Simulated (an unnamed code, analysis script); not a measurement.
## 1 ML V on W(001), 1 substrate layer: magnetic anisotropy by several levels: cost of one run

unnamed code; unnamed-code DFT on spinors with self-consistent spin-orbit coupling, moments typed along an axis; PBE, PAW set soft_1; PAW set soft_1. The cell holds 2 atoms.

input.yaml

```yaml
crystal:
  lattice:
    - [3.16469, 0.0, 0.0]
    - [0.0, 3.16469, 0.0]
    - [0.0, 0.0, 15.529173]
  atoms:
    - { symbol: W, position: [0.0, 0.0, 0.450764], spin: 0.82, spin_axis: [0.0, -1.0, 0.0] }
    - { symbol: V, position: [0.5, 0.5, 0.549236], spin: 1.52, spin_axis: [0.0, 1.0, 0.0] }
kpoints:
  mp_grid: { grid: [12, 12, 1] }
hamiltonian:
  xc: pbe
  pseudopotentials: { kind: paw_fr, paw: { folder: soft_1 } }
scf:
  occupations: { method: cold, width: 0.1 }
  max_iter: 120
  convergence: { dr2_threshold: 1.0e-08 }
  lower_state_search: "off"
basis:
  ecutwfc: 420.0
magnetization:
  noncollinear: true
  spin_orbit: true
output:
  hubbard: { sites: [{ species: V, l: d }, { species: W, l: d }] }
```

The run is started by

```sh
$ dft run input.yaml --threads 1 --pin off --max-ram 2048MiB --backend cpu --events-out ev --progress --plain --runs-dir out
```

For reference, a run of the same kind (2 atoms, 45 k-points, 36 bands, 3,043 plane waves and two-component spinors; 26 SCF cycles) took 2.3 min and 0.87 GiB on the same hardware.

**Question.** How long does this run take on 1 thread of Arm Neoverse V2, shared host, and how much memory does it need?

A cutoff of 420 eV is a sphere of radius 10.5 Å⁻¹, so a cell of 156 Å³ holds about V·G³/6π² = 3,040 plane waves. Symmetry cuts the 12×12×1 mesh from 144 to 84 points. The run has 84 k-points, 36 bands, 3,043 plane waves and two-component spinors. Taking the work of a cycle as k-points × spins × bands × plane waves, that is 1.9 times the reference, or 4.4 min at the reference's 26 cycles. The run needed 32 SCF cycles, which makes it about 5.4 min. One copy of the wavefunctions takes 0.27 GiB at 16 bytes a coefficient, against 0.15 GiB in the reference; grids, projectors and work arrays come on top. Measured: about 5.3 min, with a peak of 1.1 GiB. The estimate holds within 25 %.

[Logs and program files are shortened in this print: banners, set-up blocks, solver, clock and traceback lines can be left out without a mark of their own.]

[Logs are printed without paths, hosts, clocks, repeated set-up lines and the standing remarks that a program may print on its own settings, such as how far it seeks lower states.]

[Hosts, paths, dates, database ids (printed as entryN), source tags and the programs' standing remarks are cut or masked in the printed files.]
